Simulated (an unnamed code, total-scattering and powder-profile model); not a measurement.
## Cell from a noisy scan: CdPb2

Simulated profile: kinematic lines, pseudo-Voigt shape with a Gaussian part from the instrument and a Lorentzian part 0.9λ/(D cos θ) + 4ε tan θ from the sample; no absorption or asymmetry.

Set-up: Cu Kα1+Kα2 X-rays, λ = 1.5406 Å (Kα1); 5° to 80° in steps of 0.01°; instrument width H² = U tan²θ + V tan θ + W with U = 0.0283, V = -0.00782, W = 0.00856 deg²; strongest peak 3000 counts, Poisson noise, background 5 % of it at low angle. The phase is pure CdPb2. A made-up structure: cell and coordinates come from a PBE relaxation of a made-up starting structure. Peaks picked from the smoothed scan:

| 2θ (°) | height | FWHM (°) |
| --- | --- | --- |
| 20.683 | 4.8 | 0.185 |
| 21.261 | 23.8 | 0.215 |
| 24.436 | 85.4 | 0.227 |
| 34.485 | 100.0 | 0.270 |
| 35.169 | 95.1 | 0.229 |
| 40.581 | 6.1 | 0.255 |
| 41.178 | 4.1 | 0.488 |
| 42.119 | 6.0 | 0.260 |
| 43.294 | 14.5 | 0.301 |
| 50.079 | 26.6 | 0.321 |
| 54.817 | 2.1 | 0.218 |
| 56.001 | 11.2 | 0.356 |
| 56.907 | 10.6 | 0.330 |
| 61.300 | 12.2 | 0.326 |
| 62.630 | 22.5 | 0.684 |
| 66.797 | 1.8 | 0.386 |
| 72.735 | 5.6 | 0.451 |
| 74.293 | 5.3 | 0.480 |
| 76.361 | 1.7 | 0.337 |
| 77.178 | 1.8 | 0.410 |
| 78.750 | 3.4 | 0.354 |
| 79.547 | 3.5 | 0.327 |

Picked widths are read at half the prominence, so those of peaks with close neighbours or at the end of the range are artefacts. Each line has a Kα2 partner, which isn't picked apart here.

**Task.** Index the well-separated peaks and refine the cell.

On hexagonal axes (1/d² = 4(h² + hk + k²)/(3a²) + l²/c²) the peaks free of neighbours at other d are 20.683° = 003, 21.261° = 101, 24.436° = 012, 34.485° = 104, 35.169° = 110, 42.119° = 006, 43.294° = 202, 50.079° = 024, 56.907° = 122, 61.300° = 018, 72.735° = 208, 74.293° = 220. Least squares on the picked positions gives a = 5.1013 Å, c = 12.8583 Å, r.m.s. 0.0202° in 2θ. The other picked peaks are weak, overlap or lie at the end of the range, and are left out of the fit. Where Kα1 and Kα2 aren't resolved the maximum lies above the Kα1 position, which biases the cell low.

The simulation used a = 5.1026 Å, c = 12.8633 Å in R-3m, with crystallites of 60 nm and microstrain 0.0005; 31 lines above 0.2 % of the strongest lie in the range and 22 maxima were picked. The fitted edges miss the true ones by up to 0.0049 Å.

All indices obey -h+k+l=3n, so the lattice is rhombohedrally centred (R). The space group sets no further condition on zones or rows. Absences alone leave R3, R-3, R32, R3m and R-3m; intensities must choose among them.

Measured cost: 33 s on 4 threads of Arm Neoverse V1, shared host (unnamed code, cell relaxation, PBE, CdPb2, 3 atoms, k-mesh 7×7×7, cutoff 420 eV).

[A formula made up here can match a known compound.]
